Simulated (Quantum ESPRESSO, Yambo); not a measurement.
A series of runs on SnSe2 (1T monolayer).

The cell holds 3 atoms: 1 Sn and 2 Se. Cell: a = 3.873 Å, b = 3.873 Å, c = 15.000 Å, α = 90.0°, β = 90.0°, γ = 120.0°. Vacuum lies along c.

```
Sn Se
1.0
     3.87329    0.00000    0.00000
    -1.93665    3.35437    0.00000
     0.00000    0.00000   15.00000
Sn Se
1 2
Direct
  0.00000 0.00000 0.50000
  0.33333 0.66667 0.60637
  0.66667 0.33333 0.39363
```

The structure was relaxed with PBE. The runs that relaxed it are not among those shown.

Binding of the lowest exciton below the direct gap on several meshes. Program: Yambo 5.3.0.

```csv
run,100 / in-plane k points,binding (eV)
21×21×1,0.2268,0.708
18×18×1,0.3086,0.703
15×15×1,0.4444,0.729
9×9×1,1.235,0.836
6×6×1,2.778,0.902
```

Question: Fit the values against 100 / in-plane k points by a straight line and predict the withheld run, 12×12×1 (100 / in-plane k points = 0.6944). How good is the prediction?

Least squares: the means are x = 0.9984 and y = 0.776 eV; Σ(x − x̄)(y − ȳ) = 0.3665 and Σ(x − x̄)² = 4.6, so the slope is 0.07968.

binding: 0.696 +0.0797 x eV, with an r.m.s. residual of 0.022 eV. It predicts 0.751 eV; the run gave 0.740 eV, a miss of −0.011 eV, 6 % of the range of the series. The prediction is good.

With all rows in place the slope between neighbours lies between -0.05439 and +0.1849, so the series is no line and its intercept is not to be trusted.

Limits: not at the basis limit; no spin-orbit coupling.

Wall times in the study that this comes from, which may hold more runs than are used here (PBE, SnSe2, 3 atoms, cutoff 104 Ry), on shared hosts:

| program | run | k-mesh | bands | empty bands | hardware | wall time |
| --- | --- | --- | --- | --- | --- | --- |
| Quantum ESPRESSO's pw.x | SCF | 9×9×1 | – | – | 8 MPI ranks of Arm Neoverse V2 | 36 s |
| Quantum ESPRESSO's pw.x | states at fixed density | 9×9×1 | 58 | – | 8 MPI ranks of Arm Neoverse V2 | 11 s |
| Quantum ESPRESSO's pw.x | states at fixed density | 12×12×1 | 58 | – | 8 MPI ranks of Arm Neoverse V2 | 15 s |
| Quantum ESPRESSO's pw.x | states at fixed density | 15×15×1 | 58 | – | 8 MPI ranks of Arm Neoverse V2 | 21 s |
| Quantum ESPRESSO's pw.x | states at fixed density | 18×18×1 | 58 | – | 8 MPI ranks of Arm Neoverse V2 | 29 s |
| Quantum ESPRESSO's pw.x | states at fixed density | 21×21×1 | 58 | – | 8 MPI ranks of Arm Neoverse V2 | 36 s |

Each time is that of one step. Some steps read the files of earlier runs, which need not all be listed here.

[Paths, hosts, dates, memory and timing lines, banners, echoed tables and standing remarks are left out of the program output.]

[Logs are printed without paths, hosts, clocks, repeated set-up lines and the standing remarks that a program may print on its own settings, such as how far it seeks lower states.]

[Runs of the session that timed out or met a known fault of the program may be left out.]

[Hosts, paths, dates, database ids (printed as entryN), source tags and the programs' standing remarks are cut or masked in the printed files.]

[This study's Quantum ESPRESSO runs used version 7.5.]
